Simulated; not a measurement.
**Si2Pb (built on the sites of a database entry of CaGe2): phonon inputs changed**

Wanted: the effect of changed and faulty phonon settings on Si2Pb (built on the sites of a database entry of CaGe2).

Calculated with an electronic-structure code; DFT PBEsol, scalar-relativistic, plane waves, PAW.

The structure was built from a prototype and need not be the compound's stable phase.

## Step 1: The starting structure

The structure is trigonal, space group R-3m (No. 166). The conventional cell has a = 3.734 Å, b = 3.734 Å, c = 16.818 Å, α = 90.00°, β = 90.00°, γ = 120.00°. Nearest to Pb lie 8 Si at 3.17 to 3.28 Å. Nearest to Si lie 3 Si at 2.36 Å and 4 Pb at 3.17 to 3.28 Å. Farther neighbours are not listed.

## Step 2: Linear response at the zone centre

The cell comes from relaxations at this level that are not shown. The zone centre comes first: it holds the modes that light can see, as far as symmetry allows. No field response is asked, since the mesh shows no gap.

The input, input.yaml:

```yaml
crystal:
  lattice:
    - [1.8667691445, 1.0777776761, 5.6061059359]
    - [-1.8667691445, 1.0777776761, 5.6061059359]
    - [0.0, -2.1555613282, 5.606104787]
  atoms:
    - { symbol: Pb, position: [0.0, 0.0, 0.0] }
    - { symbol: Si, position: [0.8047604665, 0.8047604665, 0.8047604665] }
    - { symbol: Si, position: [0.1952395335, 0.1952395335, 0.1952395335] }
kpoints:
  mp_grid: { grid: [15, 15, 15] }
hamiltonian:
  xc: pbesol
scf:
  occupations: { method: methfessel_paxton, width: 0.2 }
output:
  eigenvalues: true
phonons:
  method: dfpt
```

Command:

```
> dft run input.yaml --threads 8 --pin off --max-ram 14336MiB --backend cpu --events-out ev --progress --plain --runs-dir out
```

Numbers of over 12 decimals in the logs are rounded to 6 here.

The program printed:

```text
Engine: dft, aarch64-unknown-linux-gnu
Pseudopotentials: kind: paw
Pseudopotential: Pb, paw, valence charge 14, recommended cutoff 420 eV (normal), Pb.paw
Pseudopotential: Si, paw, valence charge 4, recommended cutoff 420 eV (normal), Si.paw
Functional definition: PBEsol
  exchange = pbesol_x
  correlation = pbesol_c
Crystal: 3 atoms, lattice volume = 67.676 Å³
Basis set: ecut = 420 eV, 1309 PW (Γ), exchange–correlation on 90×90×90 points (8 copies of the dense FFT grid, shifted against one another)
Bands: 15, of which v1, the nominal top of the filled ones, is band 11 counted from 1 (10 counted from 0)
Symmetry: 12 space group operations
k-points: 904 of 3375 (irreducible under 2 space group operations, time reversal used)
Non-local potential: Pb, projectors of the file, l = 0: 2, l = 1: 2, l = 2: 2, l = 3: 2
Non-local potential: Si, projectors of the file, l = 0: 2, l = 1: 2, l = 2: 2
PAW form: soft (Blöchl's): semilocal exchange-correlation on the pseudo side does not see the compensation charge
PAW frozen core: Pb, regenerated for the run's functional, and the local potential with it (the file was generated under x = pbe(κ = 0.804, μ = 0.219515), c = pbe(β = 0.066725))
PAW frozen core: Si, regenerated for the run's functional, and the local potential with it (the file was generated under x = pbe(κ = 0.804, μ = 0.219515), c = pbe(β = 0.066725))
PAW one-centre angular grid: Pb, 590 points (default); XC on 64 Gauss nodes
PAW one-centre angular grid: Si, 110 points (default); XC on 64 Gauss nodes
Initial density: superposition of atomic densities (neutral atoms: chi_scale 0, normalization atom), corrected by the library's trained network
Initial wavefunctions: pseudopotential atomic-orbital guess
Functional: x = pbesol(κ = 0.804, μ = 0.123457), c = pbesol(β = 0.046)
SCF iter   1: F=—  HF=-12997.256491 eV  |F-HF|=—  |Δ(HF+E_count)|=         —  Δρ=2.61e-3  dr2=8.07e-3  ethr=1.77e-3  ⟨swp⟩=6.0  Hψ=78947  notcnv=0
preconditioner: auto → Kerker (q_TF=auto, 2.262 Å⁻¹)  [metal: Δε(μ)=0.011 eV  Ē_g=13.154 eV  σ=0.200 eV  W_gap=0.05  n_scr=16 (ndim 8)  ℏωp=21.2 eV  f_vac=0.000  D(μ)=0.92/eV (n_scr^D=2)]
SCF iter   2: F=—  HF=-12997.254450 eV  |F-HF|=—  |Δ(HF+E_count)|=   2.04e-3  S|Δr|=    0.00e0  Δρ=1.64e-3  dr2=3.12e-3  ethr=3.67e-5  ⟨swp⟩=1.0  Hψ=20813  notcnv=0
SCF iter   3: F=—  HF=-12997.253774 eV  |F-HF|=—  |Δ(HF+E_count)|=   6.76e-4  S|Δr|=    0.00e0  Δρ=4.09e-4  dr2=8.74e-5  ethr=1.42e-5  ⟨swp⟩=3.0  Hψ=23806  notcnv=0
SCF iter   4: F=—  HF=-12997.253749 eV  |F-HF|=—  |Δ(HF+E_count)|=   2.43e-5  S|Δr|=    0.00e0  Δρ=1.98e-4  dr2=2.63e-5  ethr=3.97e-7  ⟨swp⟩=2.0  Hψ=22047  notcnv=0
SCF iter   5: F=—  HF=-12997.253742 eV  |F-HF|=—  |Δ(HF+E_count)|=   7.15e-6  S|Δr|=    0.00e0  Δρ=3.00e-5  dr2=1.24e-6  ethr=1.19e-7  ⟨swp⟩=2.0  Hψ=22987  notcnv=0
SCF iter   6: F=—  HF=-12997.253749 eV  |F-HF|=—  |Δ(HF+E_count)|=   6.82e-6  S|Δr|=    0.00e0  Δρ=7.31e-6  dr2=1.01e-7  ethr=5.64e-9  ⟨swp⟩=2.4  Hψ=20741  notcnv=0
SCF iter   7: F=—  HF=-12997.253749 eV  |F-HF|=—  |Δ(HF+E_count)|=   1.71e-8  S|Δr|=    0.00e0  Δρ=3.52e-6  dr2=8.78e-9  ethr=4.59e-10  ⟨swp⟩=2.8  Hψ=22643  notcnv=0
SCF iter   8: F=—  HF=-12997.253749 eV  |F-HF|=—  |Δ(HF+E_count)|=   1.41e-9  S|Δr|=    0.00e0  Δρ=4.06e-7  dr2=1.63e-10  ethr=3.99e-11  ⟨swp⟩=2.0  Hψ=23039  notcnv=0
SCF iter   9: F=-12997.253749 eV  HF=-12997.253749 eV  |F-HF|=1.27e-11  |Δ(HF+E_count)|=  3.82e-11  S|Δr|=    0.00e0  Δρ=9.67e-8  dr2=8.03e-12  ethr=1.00e-12  ⟨swp⟩=5.5  Hψ=78088  notcnv=0
SCF 1 converged in 9 iterations: F = -12997.253749 eV  dr2 = 8.03e-12
  greatest PAW one-centre occupation: 0.979 electrons in one spin orbital (limit 2), on the Pb atom at site 0 (counted from 0), in its partial waves of l = 2
DFPT response loops at Γ: preconditioner auto → Kerker (q_TF=auto, 2.262 Å⁻¹) (partly filled bands, converged f_vac=0.000); β = 1.00, the filter's whole step (`scf.mixing.beta` (0.50) is not read by the response loops under this deck's `scf.mixing.preconditioner`; to damp them name `kerker` or `kerker_dos`, under which they read `scf.mixing.beta`, and type it under 1.00, their step now; both keys bind the ground state too); Broyden in place of MSR1
SCF converged after 9 iterations
Stability not checked: this state was not tested for a lower state beside it, because cold or Methfessel-Paxton smearing, or corrected tetrahedra, fill the levels in a way that the test cannot read (fill_not_monotonic; see scf.lower_state_search)
Free energy (F): -12997.253749 eV
Harris-Foulkes:  -12997.253749 eV  (|F-HF|=1.27e-11)
Internal energy: -12997.253359 eV  (E = F + TS)
E sigma→0 (E₀):  -12997.253651 eV
Entropy (-TS):   -0.000391 eV (-0.130 meV/atom)
Fermi energy:    8.865923 eV
--- Per-component energies (eV) ---
  E_band       = -37.932003
  E_kinetic    = 368.469027
  E_local      = -1277.466772  (includes V_loc(G=0)·N_el)
  E_nonlocal   = 403.992098
  E_hartree    = 516.342898
  E_xc         = -328.601467
  E_vxc        = -226.598893  (∫ρ·V_xc dr)
  E_paw        = -11252.588852  (= ΣΔE_a)
  E_vpaw       = -339.013263  (= ΣTr[D̂ρ^β])
  E_aug_tail   = 0.000058  (compensation charges beyond the density's cutoff)
  E_ewald      = -1427.525586
  E_core_change = 0.125238  (= ΣΔE_core)
  E_smearing   = -0.000391  (= −TS)
  E_closure    = -0.000000  (closes the sum)
  Σ components = -12997.253749   (vs F -12997.253749, Δ=0.00e0)
--- Band table (eV; the first three rows and the last of 904) ---
  k-point 0: bands = [... 7 lower, 2.8818, 8.3976, 8.3976, 10.8489, 11.9869, 11.9869, 12.1798, 12.7717]
  k-point 1: bands = [... 7 lower, 2.9655, 7.8091, 8.2689, 11.2332, 11.3052, 12.0071, 12.1945, 12.6131]
  k-point 2: bands = [... 7 lower, 3.2079, 6.6866, 7.9635, 10.1216, 11.1563, 12.0914, 12.7307, 12.8890]
  k-point 903: bands = [... 7 lower, 7.0144, 7.9417, 8.0798, 8.1034, 11.5532, 11.9700, 12.1472, 13.4360]
--- Phonons (Γ-DFPT): 4 representative perturbations + reference, on 904 of 3375 k-points (Σ response iterations 12) ---
  k mesh reduced under 2 symmetry operations, with k and −k counted as one. Each operation leaves every solved perturbation unchanged. A smaller set is not used because it would not reduce the number of displacements times k-points to solve
  ASR residual: 6.314e-5 → 0.000e0 eV/Å²; symmetrization residual: 1.639e-4 eV/Å²
  ASR residual per site (eV/Å²): 6.31e-5 2.24e-5 2.24e-5
  Γ frequencies (cm⁻¹): 0.00 0.00 0.00 48.56 48.56 118.10 323.30 450.70 450.70
  non-analytic LO–TO correction: not included (Born effective charges unavailable; polar crystals: no LO–TO splitting at Γ)
```

Run time: 2.6 min. Hardware: 8 threads of Arm Neoverse N1, shared host; peak memory 3.1 GiB; 19 min of CPU time.

The column dr2 measures how far the density is from self-consistency, as an energy; F and HF (Harris–Foulkes) agree once it is small.

Numbers from this step:

```yaml
volume_per_atom: 22.56 Å³
gap_on_the_k_mesh: 0 eV
sum_rule_residual_before_enforcement: 6.31e-5 eV/Å²
point_group: -3m
highest_optical_mode_at_the_zone_centre_no_lo_to_term: 450.7 cm⁻¹
lowest_optical_zone_centre_mode: 48.56 cm⁻¹
```

Patterns of degenerate modes are one choice out of their space. The modes at Γ (shares of kinetic energy by element, %):

| mode | frequency (cm⁻¹) | symmetry | Pb % | Si % |
| --- | --- | --- | --- | --- |
| 1 | 0.0 | acoustic | 79 | 21 |
| 2 | 0.0 | acoustic | 79 | 21 |
| 3 | 0.0 | acoustic | 79 | 21 |
| 4 | 48.6 | Eu | 21 | 79 |
| 5 | 48.6 | Eu | 21 | 79 |
| 6 | 118.1 | A2u | 21 | 79 |
| 7 | 323.3 | A1g | 0 | 100 |
| 8 | 450.7 | Eg | 0 | 100 |
| 9 | 450.7 | Eg | 0 | 100 |

Displacements in mode 5 (48.6 cm⁻¹), the largest set to 1:
```
Pb1  0.00 -0.27  0.00
Si2  0.00  1.00  0.00
Si3  0.00  1.00  0.00
```

Displacements in mode 6 (118.1 cm⁻¹), the largest set to 1:
```
Pb1  0.00  0.00 -0.27
Si2  0.00  0.00  1.00
Si3  0.00  0.00  1.00
```

Before it was imposed, the acoustic sum rule was missed by 6.3e-5 eV/Å². Small misses are needed for a sound result but don't prove that mesh and cutoff are converged. The lowest optical mode is real, 48.6 cm⁻¹.

## Step 3: Phonons on a q mesh

Stability and thermal properties need the whole zone. Linear response on a 3×3×3 q mesh gives force constants as far as a supercell of that size would.

Changes to input.yaml since step 2:

```diff
@@ -19 +19,9 @@
   method: dfpt
+  qmesh: [3, 3, 3]
+  temperatures: { t_max: 1000, t_step: 50 }
+  qpath:
+    path:
+      - [[0.0, 0.0, 0.0], [0.5, 0.5, 0.5], [0.80869302, 0.19130698, 0.5]]
+      - [[0.5, -0.19130698, 0.19130698], [0.5, 0.0, 0.0], [0.0, 0.0, 0.0], [0.34565349, -0.34565349, 0.0]]
+      - [[0.65434651, 0.0, 0.34565349], [0.5, 0.0, 0.5], [0.0, 0.0, 0.0]]
+    npoints: 10
```

The program printed:

```text
Warning: phonons: the dynamical matrix that this run interpolates holds no multipole term above the dipole-dipole one, and a site of this crystal is no centre of inversion, so its interpolated transverse optical and acoustic branches and sound speeds can stay off near Gamma, and the density of states and the thermodynamics with them. What a run solves at a wave vector of phonons.qpoints, Gamma apart, where the deck admits one, is free of this, and under fd what a larger phonons.supercell samples
[...]
Crystal: 3 atoms, lattice volume = 67.676 Å³
Basis set: ecut = 420 eV, 1309 PW (Γ), exchange–correlation on 90×90×90 points (8 copies of the dense FFT grid, shifted against one another)
Bands: 15, of which v1, the nominal top of the filled ones, is band 11 counted from 1 (10 counted from 0)
Symmetry: 12 space group operations
k-points: 344 of 3375
[...]
SCF iter   1: F=—  HF=-12997.256474 eV  |F-HF|=—  |Δ(HF+E_count)|=         —  Δρ=2.61e-3  dr2=8.07e-3  ethr=1.77e-3  ⟨swp⟩=6.0  Hψ=30056  notcnv=0
[...]
SCF iter   9: F=-12997.253749 eV  HF=-12997.253749 eV  |F-HF|=3.64e-12  |Δ(HF+E_count)|=  3.82e-11  S|Δr|=    0.00e0  Δρ=9.61e-8  dr2=8.00e-12  ethr=1.00e-12  ⟨swp⟩=5.6  Hψ=29753  notcnv=0
SCF 1 converged in 9 iterations: F = -12997.253749 eV  dr2 = 8.00e-12
[...]
iter 1 solved again at ethr=1.64e-7 eV; its pass at ethr=3.10e-3 eV (dr2=3.62e-5 eV) is discarded
SCF iter   1: F=—  HF=-12997.253742 eV  |F-HF|=—  |Δ(HF+E_count)|=         —  Δρ=2.28e-7  dr2=4.24e-11  ethr=1.64e-7  ⟨swp⟩=3.8  Hψ=47940  notcnv=0
eigensolver tolerance schedule: the retry pair's looser diagonalisation over-reported the residual by 851854.38 of it (diagonalisation noise at an unbounded share of the residual, at the tolerance the schedule requests for it); recorded, not acted on — ethr = c·dr2/N_el stays at c = 1.0e-1
[...]
SCF iter   2: F=—  HF=-12997.253749 eV  |F-HF|=—  |Δ(HF+E_count)|=   6.70e-6  S|Δr|=    0.00e0  Δρ=9.99e-8  dr2=6.96e-12  ethr=1.00e-12  ⟨swp⟩=3.6  Hψ=28065  notcnv=0
SCF iter   3: F=-12997.253749 eV  HF=-12997.253749 eV  |F-HF|=1.82e-12  |Δ(HF+E_count)|=  3.64e-12  S|Δr|=    0.00e0  Δρ=6.57e-8  dr2=3.42e-12  ethr=1.00e-12  ⟨swp⟩=1.0  Hψ=11696  notcnv=0
SCF 2 converged in 3 iterations: F = -12997.253749 eV  dr2 = 3.42e-12
phonons: the bands overlap, so this run is a metal and interpolates without the dipole-dipole term. If the crystal is really an insulator or semiconductor, its LO-TO splitting is missing
NSCF: frozen V_eff on 344 k-points
WARN: eigensolver did not converge in 46 slots of this pass, the one above among them; of largest residual over every band (k=44): 1 band(s) unlocked (lowest unlocked band 14, counted from 0; max residual 2.53e-2 eV among the unlocked bands, 2.53e-2 eV over every band); of lowest unlocked band (k=3): band 14
[...]
DFPT response loops at q = (0, 0, 0) (fractional): preconditioner auto → Kerker (q_TF=auto, 2.262 Å⁻¹) (partly filled bands, converged f_vac=0.000); β = 1.00, the filter's whole step (`scf.mixing.beta` (0.50) is not read by the response loops under this deck's `scf.mixing.preconditioner`; to damp them name `kerker` or `kerker_dos`, under which they read `scf.mixing.beta`, and type it under 1.00, their step now; both keys bind the ground state too); Broyden in place of MSR1
[...]
SCF converged after 9 iterations
[...]
Free energy (F): -12997.253749 eV
[...]
Internal energy: -12997.253359 eV  (E = F + TS)
E sigma→0 (E₀):  -12997.253651 eV
Entropy (-TS):   -0.000391 eV (-0.130 meV/atom)
Fermi energy:    8.865923 eV
[...]
--- Band table (eV; the first three rows and the last of 344) ---
  k-point 0: bands = [... 7 lower, 2.8818, 8.3976, 8.3976, 10.8489, 11.9869, 11.9869, 12.1798, 12.7717]
  k-point 1: bands = [... 7 lower, 2.9655, 7.8091, 8.2689, 11.2332, 11.3052, 12.0071, 12.1945, 12.6131]
  k-point 2: bands = [... 7 lower, 3.2079, 6.6866, 7.9635, 10.1216, 11.1563, 12.0914, 12.7307, 12.8890]
  k-point 343: bands = [... 7 lower, 7.0144, 7.9417, 8.0798, 8.1034, 11.5532, 11.9700, 12.1472, 13.4360]
--- Phonons (Γ-DFPT): 4 representative perturbations + reference (Σ response iterations 12) ---
  ASR residual: 7.102e-5 → 0.000e0 eV/Å²; symmetrization residual: 1.037e-5 eV/Å²
  ASR residual per site (eV/Å²): 7.10e-5 2.05e-5 2.05e-5
  Γ frequencies (cm⁻¹): 0.00 0.00 0.00 48.56 48.56 118.10 323.30 450.70 450.70
--- Phonons (arbitrary-q DFPT): 6 irreducible q on the 3×3×3 mesh ---
  q = [0.0000, 0.0000, 0.0000] (star 1, of the zone-centre solve; hermiticity 1.96e-6, symmetrization 4.30e-7): -0.00 0.00 0.00 48.56 48.56 118.10 323.30 450.70 450.70
  q = [0.0000, 0.0000, 0.3333] (star 6, 6 solved perturbations on 1800 of 3375 k-point pairs; hermiticity 1.62e-6, symmetrization 4.70e-12): 26.85 34.00 49.92 95.06 125.87 144.71 334.67 421.26 428.96
  q = [0.0000, 0.3333, 0.3333] (star 6, 4 solved perturbations in 10350 linear systems a pass and spin channel, the states on 3375 of 3375 k-point pairs; hermiticity 2.36e-4, symmetrization 1.18e-4): 29.33 41.19 55.48 106.81 140.47 148.97 330.84 420.99 428.48
[...]
sum rule: each row above includes the acoustic sum rule's correction from the zone centre's row sums; it moved no ω² by more than (0.45 cm⁻¹)²
  mesh force constants: q→R imaginary residual 0.00e0; ASR residual 7.102e-5 → 0.000e0 eV/Å²; symmetrization residual 1.954e-14 eV/Å²
  interpolated dispersion: 73 rows × 9 modes
  density of states and harmonic sums: on the 21×21×21 q-mesh, interpolated from the force constants of a 3×3×3 supercell (no non-analytic term)
  largest difference from the sums on the solved wave vectors: F 2.60e-2 eV, S 3.55e-5 and C_V 9.55e-6 eV/K
  zero-point energy: 0.104611 eV/cell   skipped modes (ω ≤ 0): 3   left out of the sums: 3.60e-5 of the cell's modes: C_V's classical limit lies that fraction below 3 k_B per atom; for a crystal, a wire or a layer, F and S can be off by more, and a phonons.interpolated_qmesh denser along its periods is the remedy for the sampling
```

Elapsed: 33 min, on 8 threads; peak memory 7.4 GiB.

This step gave:

| Property | Result |
| --- | --- |
| sum-rule residual before enforcement | 7.10e-5 eV/Å² |
| lowest frequency on the path | 0 cm⁻¹ |
| highest frequency on the path or at a solved wavevector | 450.8 cm⁻¹ |
| mean frequency | 187.5 cm⁻¹ |
| Debye temperature (second moment) | 449 K |
| logarithmic mean frequency | 125 cm⁻¹ |
| lowest mode on the q mesh (acoustic modes at Γ apart) | 22.52 cm⁻¹ |
| zero-point energy per atom | 34.87 meV |
| heat capacity at 300 K | 22.56 J/(mol atoms K) |
| vibrational entropy at 300 K | 39.01 J/(mol atoms K) |
| edges of the widest gap between branches, on path and mesh | 178.2, 312 cm⁻¹ |

Frequencies (cm⁻¹) solved at each irreducible wavevector; negative means imaginary. Frequencies by wavevector, by row:

```csv
q in reciprocal lattice units,star,mode 1,mode 2,mode 3,mode 4,mode 5,mode 6,mode 7,mode 8,mode 9
0 0 0,1,0,0,0,48.6,48.6,118.1,323.3,450.7,450.7
0 0 0.3333,6,26.9,34,49.9,95.1,125.9,144.7,334.7,421.3,429
0 0.3333 0.3333,6,29.3,41.2,55.5,106.8,140.5,149,330.8,421,428.5
0 0.3333 -0.3333,6,36.7,45.2,53,126.4,133.6,178,362.2,364.2,428.8
0.3333 0.3333 0.3333,2,22.5,22.5,64.6,64.6,66.2,148.4,322.1,450.8,450.8
0.3333 0.3333 -0.3333,6,33.5,47.9,58.5,104.1,127.6,140.2,336.3,421.8,428.6
```

Symmetry leaves 6 wavevectors to solve. The lowest mode among them, the acoustic zeros apart, lies at q = (0.333, 0.333, 0.333) and is real, 22.5 cm⁻¹.

(Continued in part 2 of 2.)

[Logs are printed without paths, hosts, clocks, repeated set-up lines and the standing remarks that a program may print on its own settings, such as how far it seeks lower states.]

[Hosts, paths, dates, database ids (printed as entryN), source tags and the programs' standing remarks are cut or masked in the printed files.]
